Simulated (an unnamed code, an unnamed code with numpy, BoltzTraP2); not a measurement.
# HfGe (invented, zincblende type): deformation potentials from strained cells

What does a small strain do to the gap and valleys of HfGe (invented, zincblende type)? The cell was relaxed beforehand at this level; its volume lies 30.2 % under that of the starting entry.

Main program and level: unnamed code; DFT PBE, scalar-relativistic, plane waves, PAW.

Report form: the programs' logs are mostly left out.

## 1. Starting point

It takes space group F-43m (No. 216, cubic). Conventional cell: a = 6.104 Å, b = 6.104 Å, c = 6.104 Å, α = 90.00°, β = 90.00°, γ = 90.00°. Hf has 4 Ge at 2.64 Å nearest. Nearest to Ge lie 4 Hf at 2.64 Å. Farther neighbours are not listed.

Structure file:

```cif
data_structure
_symmetry_space_group_name_H-M 'F-43m'
_symmetry_Int_Tables_number 216
_cell_length_a 6.1037
_cell_length_b 6.1037
_cell_length_c 6.1037
_cell_angle_alpha 90.000
_cell_angle_beta 90.000
_cell_angle_gamma 90.000
_cell_volume 227.40
loop_
_atom_site_label
_atom_site_type_symbol
_atom_site_symmetry_multiplicity
_atom_site_Wyckoff_symbol
_atom_site_fract_x
_atom_site_fract_y
_atom_site_fract_z
_atom_site_occupancy
Hf1 Hf 4 a 0.00000 0.00000 0.00000 1
Ge1 Ge 4 c 0.25000 0.25000 0.25000 1
```

## 2. Tighter thresholds

The runs that follow take small differences, which need a base closer to rest than an ordinary relaxation gives.

Input file input.yaml:

```yaml
crystal:
  lattice:
    - [0.0, 3.0518558201, 3.0518558201]
    - [3.0518558201, 0.0, 3.0518558201]
    - [3.0518558201, 3.0518558201, 0.0]
  atoms:
    - { symbol: Hf, position: [0.0, 0.0, 0.0] }
    - { symbol: Ge, position: [0.75, 0.75, 0.75] }
kpoints:
  mp_grid: { grid: [10, 10, 10] }
hamiltonian:
  xc: pbe
scf:
  occupations: { method: gaussian, width: 0.01 }
output:
  forces: true
  stress: true
  eigenvalues: true
relax:
  adjacent_minimum: "off"
  f_tol: 0.001
  max_steps: 60
  cell: { stress_tol: 0.01 }
```

Started as:

```console
$ dft run input.yaml --threads 2 --pin off --max-ram 5120MiB --backend cpu --events-out ev --progress --plain --runs-dir out
```

Wall time 11 s (2 threads of Arm Neoverse V2, shared host); peak memory 0.4 GiB; 22 s of CPU time.

Little changed from the start: no atom moved by 0.005 Å and no cell edge by 0.1 %.

Numbers from this step:

```
free energy                         : -20015.6338 eV
pressure                            : -1.67e-4 GPa
energy per atom                     : -10007.8169 eV
volume per atom                     : 28.44 Å³
VBM k                               : 0, -0.5, -0.5
CBM k                               : 0, -0.5, -0.5
gap on the ground-state mesh        : 0.1913 eV
direct gap on the ground-state mesh : 0.1913 eV
```

## 3. Curvature at the band edges

The curvature is taken from levels at small steps around each extremum, in 13 directions and at two step lengths.

Input file input.yaml:

```yaml
crystal:
  lattice:
    - [0.0, 3.052470206, 3.052470206]
    - [3.052470206, 0.0, 3.052470206]
    - [3.052470206, 3.052470206, 0.0]
  atoms:
    - { symbol: Hf, position: [0.0, 0.0, 0.0] }
    - { symbol: Ge, position: [0.75, 0.75, 0.75] }
kpoints:
  mp_grid: { grid: [10, 10, 10] }
hamiltonian:
  xc: pbe
scf:
  occupations: { method: gaussian, width: 0.01 }
  n_extra_bands: 8
output:
  eigenvalues: true
  eigenstates:
    kpoints:
      - [0.0, -0.5, -0.5]
      - [0.0, -0.496113474, -0.496113474]
      - [0.003886526, -0.5, -0.496113474]
      - [0.003886526, -0.496113474, -0.5]
      - [0.002748189, -0.497251811, -0.494503623]
      - [-0.002748189, -0.497251811, -0.5]
      - [0.002748189, -0.494503623, -0.497251811]
      - [-0.002748189, -0.5, -0.497251811]
      [... 98 more points cut here ...]
checkpoint:
  read: start.run
  write: ck
  compress: false
  write_wavefunctions: false
  write_every: 100000
```

Wall time 8.6 s (2 threads); peak memory 0.38 GiB.

Numbers from this step:

```yaml
gap: 0.1913 eV
least_direct_gap_at_the_extrema: 0.1913 eV
```

Principal masses from central differences at 0.008 and 0.03 1/Å; none where several bands meet, where no mass tensor could be fitted or where the gap at the point is too small for a parabola. Band extrema:

```tsv
band	point	k1	k2	k3	valleys in the zone	degeneracy	E - E_VBM (eV)	direct gap there (eV)	m1 (m_e)	m2 (m_e)	m3 (m_e)	DOS mass of one valley (m_e)	conductivity mass (m_e)	non-parabolicity (1/eV)
conduction	X	0	-0.5	-0.5	3	1	0.1913	0.1913	1.29	1.29	4.05	1.89	1.67	-
valence	X	0	-0.5	-0.5	3	2	0	0.1913	-	-	-	-	-	-
```

The refined gap is 0.191 eV, within a few meV of the value on the ground-state mesh. Spin–orbit coupling is left out, and with these heavy atoms it can move the edges and change the masses.

## 4. Strained cell: uniform, +0.5 %

Uniform scaling of the cell gives the volume potentials and the stiffness against it.

The cell differs from the one that the last finished run ended in (a 4.317 → 4.338 Å, b 4.317 → 4.338 Å, c 4.317 → 4.338 Å).

Input file input.yaml:

```yaml
crystal:
  lattice:
    - [0.0, 3.067732557, 3.067732557]
    - [3.067732557, 0.0, 3.067732557]
    - [3.067732557, 3.067732557, 0.0]
  atoms:
    - { symbol: Hf, position: [0.0, 0.0, 0.0] }
    - { symbol: Ge, position: [0.75, 0.75, 0.75] }
kpoints:
  mp_grid: { grid: [8, 8, 8] }
hamiltonian:
  xc: pbe
scf:
  occupations: { method: gaussian, width: 0.01 }
  n_extra_bands: 7
output:
  forces: true
  stress: true
  eigenvalues: true
  eigenstates:
    kpoints:
      - [0.0, 0.5, 0.5]
      - [0.5, 0.0, 0.5]
      - [0.5, 0.5, 0.0]
      - [0.0, 0.5, 0.5]
      - [0.5, 0.0, 0.5]
      - [0.5, 0.5, 0.0]
  write_potential: true
  volumetric_format: npy
```

Wall time 2.8 s (2 threads); peak memory 0.36 GiB; 5.3 s of CPU time.

From the run's Fermi level; bands 1 to 20 are filled. Levels at the listed points:

```tsv
k1	k2	k3	band 18 (eV)	band 19 (eV)	band 20 (eV)	band 21 (eV)	band 22 (eV)	band 23 (eV)
0	0.5	0.5	-3.213	-0.1084	-0.1084	0.1081	1.528	2.442
0.5	0	0.5	-3.213	-0.1084	-0.1084	0.1081	1.528	2.442
0.5	0.5	0	-3.213	-0.1084	-0.1084	0.1081	1.528	2.442
0	0.5	0.5	-3.213	-0.1084	-0.1084	0.1081	1.528	2.442
0.5	0	0.5	-3.213	-0.1084	-0.1084	0.1081	1.528	2.442
0.5	0.5	0	-3.213	-0.1084	-0.1084	0.1081	1.528	2.442
```

The pressure is -0.94 GPa.

The run ends at a pressure of -0.94 GPa.

## 5. Strained cell: uniform, -0.5 %

The opposite sign, so that central differences cancel the even orders.

The cell differs from the one that the last finished run ended in (a 4.338 → 4.295 Å, b 4.338 → 4.295 Å, c 4.338 → 4.295 Å).

input.yaml, as its differences from that of step 4:

```diff
@@ -2,5 +2,5 @@
   lattice:
-    - [0.0, 3.067732557, 3.067732557]
-    - [3.067732557, 0.0, 3.067732557]
-    - [3.067732557, 3.067732557, 0.0]
+    - [0.0, 3.0372078549, 3.0372078549]
+    - [3.0372078549, 0.0, 3.0372078549]
+    - [3.0372078549, 3.0372078549, 0.0]
   atoms:
```

It took 2.8 s on 2 threads; peak memory 0.36 GiB.

From the run's Fermi level; bands 1 to 20 are filled. Levels at the listed points:

```tsv
k1	k2	k3	band 18 (eV)	band 19 (eV)	band 20 (eV)	band 21 (eV)	band 22 (eV)	band 23 (eV)
0	0.5	0.5	-3.281	-0.083	-0.083	0.0825	1.613	2.523
0.5	0	0.5	-3.281	-0.083	-0.083	0.0825	1.613	2.523
0.5	0.5	0	-3.281	-0.083	-0.083	0.0825	1.613	2.523
0	0.5	0.5	-3.281	-0.083	-0.083	0.0825	1.613	2.523
0.5	0	0.5	-3.281	-0.083	-0.083	0.0825	1.613	2.523
0.5	0.5	0	-3.281	-0.083	-0.083	0.0825	1.613	2.523
```

The pressure is 0.99 GPa.

The run ends at a pressure of 0.99 GPa.

## 6. Strained cell: along z, +0.5 %

A stretch along z lowers the symmetry: it can split degenerate edges and shift valleys on the z axis against those on x and y.

The cell differs from the one that the last finished run ended in (a 4.295 → 4.328 Å, b 4.295 → 4.328 Å, c 4.295 → 4.317 Å).

input.yaml, as its differences from that of step 5:

```diff
@@ -2,5 +2,5 @@
   lattice:
-    - [0.0, 3.0372078549, 3.0372078549]
-    - [3.0372078549, 0.0, 3.0372078549]
-    - [3.0372078549, 3.0372078549, 0.0]
+    - [0.0, 3.052470206, 3.067732557]
+    - [3.052470206, 0.0, 3.067732557]
+    - [3.052470206, 3.052470206, 0.0]
   atoms:
```

Elapsed: 5.2 s, on 2 threads; peak memory 0.4 GiB; 10 s of CPU time.

From the run's Fermi level; bands 1 to 20 are filled. Levels at the listed points:

```tsv
k1	k2	k3	band 18 (eV)	band 19 (eV)	band 20 (eV)	band 21 (eV)	band 22 (eV)	band 23 (eV)
0	0.5	0.5	-3.231	-0.1173	-0.1024	0.1028	1.554	2.466
0.5	0	0.5	-3.231	-0.1173	-0.1024	0.1028	1.554	2.466
0.5	0.5	0	-3.251	-0.0875	-0.0875	0.0871	1.553	2.468
0	0.5	0.5	-3.231	-0.1173	-0.1024	0.1028	1.554	2.466
0.5	0	0.5	-3.231	-0.1173	-0.1024	0.1028	1.554	2.466
0.5	0.5	0	-3.251	-0.0875	-0.0875	0.0871	1.553	2.468
```

The run ends at a pressure of -0.32 GPa.

## 7. Strained cell: along z, -0.5 %

The same strain reversed: the difference of the two runs gives the linear term.

The cell differs from the one that the last finished run ended in (a 4.328 → 4.306 Å, b 4.328 → 4.306 Å, γ 59.8 → 60.2°).

input.yaml, as its differences from that of step 6:

```diff
@@ -2,4 +2,4 @@
   lattice:
-    - [0.0, 3.052470206, 3.067732557]
-    - [3.052470206, 0.0, 3.067732557]
+    - [0.0, 3.052470206, 3.0372078549]
+    - [3.052470206, 0.0, 3.0372078549]
     - [3.052470206, 3.052470206, 0.0]
```

Elapsed: 5.1 s, on 2 threads; peak memory 0.4 GiB; 9.9 s of CPU time.

From the run's Fermi level; bands 1 to 20 are filled. Levels at the listed points:

```tsv
k1	k2	k3	band 18 (eV)	band 19 (eV)	band 20 (eV)	band 21 (eV)	band 22 (eV)	band 23 (eV)
0	0.5	0.5	-3.269	-0.0964	-0.0813	0.0813	1.579	2.492
0.5	0	0.5	-3.269	-0.0964	-0.0813	0.0813	1.579	2.492
0.5	0.5	0	-3.249	-0.1113	-0.1113	0.0973	1.581	2.49
0	0.5	0.5	-3.269	-0.0964	-0.0813	0.0813	1.579	2.492
0.5	0	0.5	-3.269	-0.0964	-0.0813	0.0813	1.579	2.492
0.5	0.5	0	-3.249	-0.1113	-0.1113	0.0973	1.581	2.49
```

The run ends at a pressure of 0.32 GPa.

## 8. Strained cell: shear along [111], +0.5 %

A shear along [111] gives the trigonal potential and C44. The ions follow it, since the sublattices can shift against each other.

The cell differs from the one that the last finished run ended in (a 4.306 → 4.339 Å, b 4.306 → 4.339 Å, c 4.317 → 4.339 Å, α 59.9 → 59.3°, β 59.9 → 59.3°, γ 60.2 → 59.3°).

input.yaml, the sections that differ from step 7:

```yaml
crystal:
  lattice:
    - [0.0305247021, 3.067732557, 3.067732557]
    - [3.067732557, 0.0305247021, 3.067732557]
    - [3.067732557, 3.067732557, 0.0305247021]
  atoms:
    - { symbol: Hf, position: [0.0, 0.0, 0.0] }
    - { symbol: Ge, position: [0.75, 0.75, 0.75] }
relax:
  adjacent_minimum: "off"
  f_tol: 0.002
  max_steps: 30
# kpoints, hamiltonian, scf, output: as in step 7
```

Elapsed: 19 s, on 2 threads; peak memory 0.42 GiB; 38 s of CPU time.

From the run's Fermi level; bands 1 to 20 are filled. Levels at the listed points:

```tsv
k1	k2	k3	band 18 (eV)	band 19 (eV)	band 20 (eV)	band 21 (eV)	band 22 (eV)	band 23 (eV)
0	0.5	0.5	-3.268	-0.1636	-0.0806	0.0806	1.55	2.462
0.5	0	0.5	-3.268	-0.1636	-0.0806	0.0806	1.55	2.462
0.5	0.5	0	-3.268	-0.1636	-0.0806	0.0806	1.55	2.462
0	0.5	0.5	-3.268	-0.1636	-0.0806	0.0806	1.55	2.462
0.5	0	0.5	-3.268	-0.1636	-0.0806	0.0806	1.55	2.462
0.5	0.5	0	-3.268	-0.1636	-0.0806	0.0806	1.55	2.462
```

The relaxation ends 1.3 meV an atom lower, with a largest force component of 7.4e-4 eV/Å.

## 9. Strained cell: shear along [111], -0.5 %

The cell differs from the one that the last finished run ended in (a 4.339 → 4.295 Å, b 4.339 → 4.295 Å, c 4.339 → 4.295 Å, α 59.3 → 60.7°, β 59.3 → 60.7°, γ 59.3 → 60.7°).

input.yaml, as its differences from that of step 8:

```diff
@@ -2,5 +2,5 @@
   lattice:
-    - [0.0305247021, 3.067732557, 3.067732557]
-    - [3.067732557, 0.0305247021, 3.067732557]
-    - [3.067732557, 3.067732557, 0.0305247021]
+    - [-0.0305247021, 3.0372078549, 3.0372078549]
+    - [3.0372078549, -0.0305247021, 3.0372078549]
+    - [3.0372078549, 3.0372078549, -0.0305247021]
   atoms:
```

Elapsed: 18 s, on 2 threads; peak memory 0.42 GiB.

From the run's Fermi level; bands 1 to 20 are filled. Levels at the listed points:

```tsv
k1	k2	k3	band 18 (eV)	band 19 (eV)	band 20 (eV)	band 21 (eV)	band 22 (eV)	band 23 (eV)
0	0.5	0.5	-3.264	-0.1518	-0.0884	0.0884	1.554	2.466
0.5	0	0.5	-3.264	-0.1518	-0.0884	0.0884	1.554	2.466
0.5	0.5	0	-3.264	-0.1518	-0.0884	0.0884	1.554	2.466
0	0.5	0.5	-3.264	-0.1518	-0.0884	0.0884	1.554	2.466
0.5	0	0.5	-3.264	-0.1518	-0.0884	0.0884	1.554	2.466
0.5	0.5	0	-3.264	-0.1518	-0.0884	0.0884	1.554	2.466
```

The relaxation ends 1.4 meV an atom lower, with a largest force component of 6.1e-4 eV/Å.

## 10. Deformation potentials

Levels of different cells share no zero. Differences between bands need none; single edges are taken against the potential at the nuclei and a deep semicore band.

This step: DFT PBE, scalar-relativistic, plane waves, PAW (unnamed code with numpy post-processing).

Numbers from this step:

```
bulk modulus                            : 64.4 GPa
conduction volume potential             : 3.947 eV, from the deepest semicore band
valence volume potential                : 2.245 eV, from the deepest semicore band
C11                                     : 59.5 GPa
C12                                     : 66.8 GPa
C44                                     : -1.4 GPa
volume deformation potential of the gap : 1.702 eV, dE_gap/dlnV
pressure coefficient of the gap         : -26.4 meV/GPa
```

Central differences at +-0.005; hydro per unit volume strain; trig: xy = yz = xz; mean over a degenerate set; potential at the nuclei: smooth potential under a Gaussian of 0.2 Å, mean over atoms; neither reference gives absolute potentials. Deformation, by row:

```tsv
strain	band	point	kx (Å⁻¹)	ky (Å⁻¹)	kz (Å⁻¹)	dE/d(strain), from the electrostatic potential at the nuclei (eV)	the same from the deepest semicore band (eV)	lowest branch less the mean (eV)	highest branch less the mean (eV)
hydro	conduction	X	-1.029	0	0	2.634	3.947	-	-
hydro	valence	X	-1.029	0	0	0.932	2.245	0	0
zz	conduction	X	-1.029	0	0	3.684	5.003	-	-
zz	conduction	X	0	0	-1.029	0.51	1.829	-	-
zz	valence	X	-1.029	0	0	-0.568	0.751	-1.504	1.504
zz	valence	X	0	0	-1.029	3.904	5.223	0	0
trig	conduction	X	-1.029	0	0	-0.405	-0.378	-	-
trig	valence	X	-1.029	0	0	0.184	0.211	-7.323	7.323
```

One per cent more volume, by uniform scaling, moves the gap of 0.19 eV by +17 meV.

## 11. Summary of results

| Property | Result |
| --- | --- |
| bulk modulus | 64.4 GPa |
| conduction volume potential | 3.947 eV, from the deepest semicore band |
| valence volume potential | 2.245 eV, from the deepest semicore band |
| C11 | 59.5 GPa |
| C12 | 66.8 GPa |
| C44 | -1.4 GPa |
| volume deformation potential of the gap | 1.702 eV, dE_gap/dlnV |
| pressure coefficient of the gap | -26.4 meV/GPa |

In words: The gap changes by 1.70 eV per unit of uniform volume strain, and by -26 meV per GPa of hydrostatic pressure. Uniform shrinking of the cell narrows the gap. Differences between bands need no reference. Shifts of a single edge depend on the reference, and neither one used here is absolute. Spin–orbit coupling is left out, which can shift and split bands of the heavier elements. The structure was built on a prototype and is not known to exist; its stability against other structures was not tested. An elastic constant combination is negative: this structure is mechanically unstable.

[Launcher and loader lines and one remark on files are left out of these logs.]

[Logs are printed without paths, hosts, clocks, repeated set-up lines and the standing remarks that a program may print on its own settings, such as how far it seeks lower states.]

[Hosts, paths, dates, database ids (printed as entryN), source tags and the programs' standing remarks are cut or masked in the printed files.]
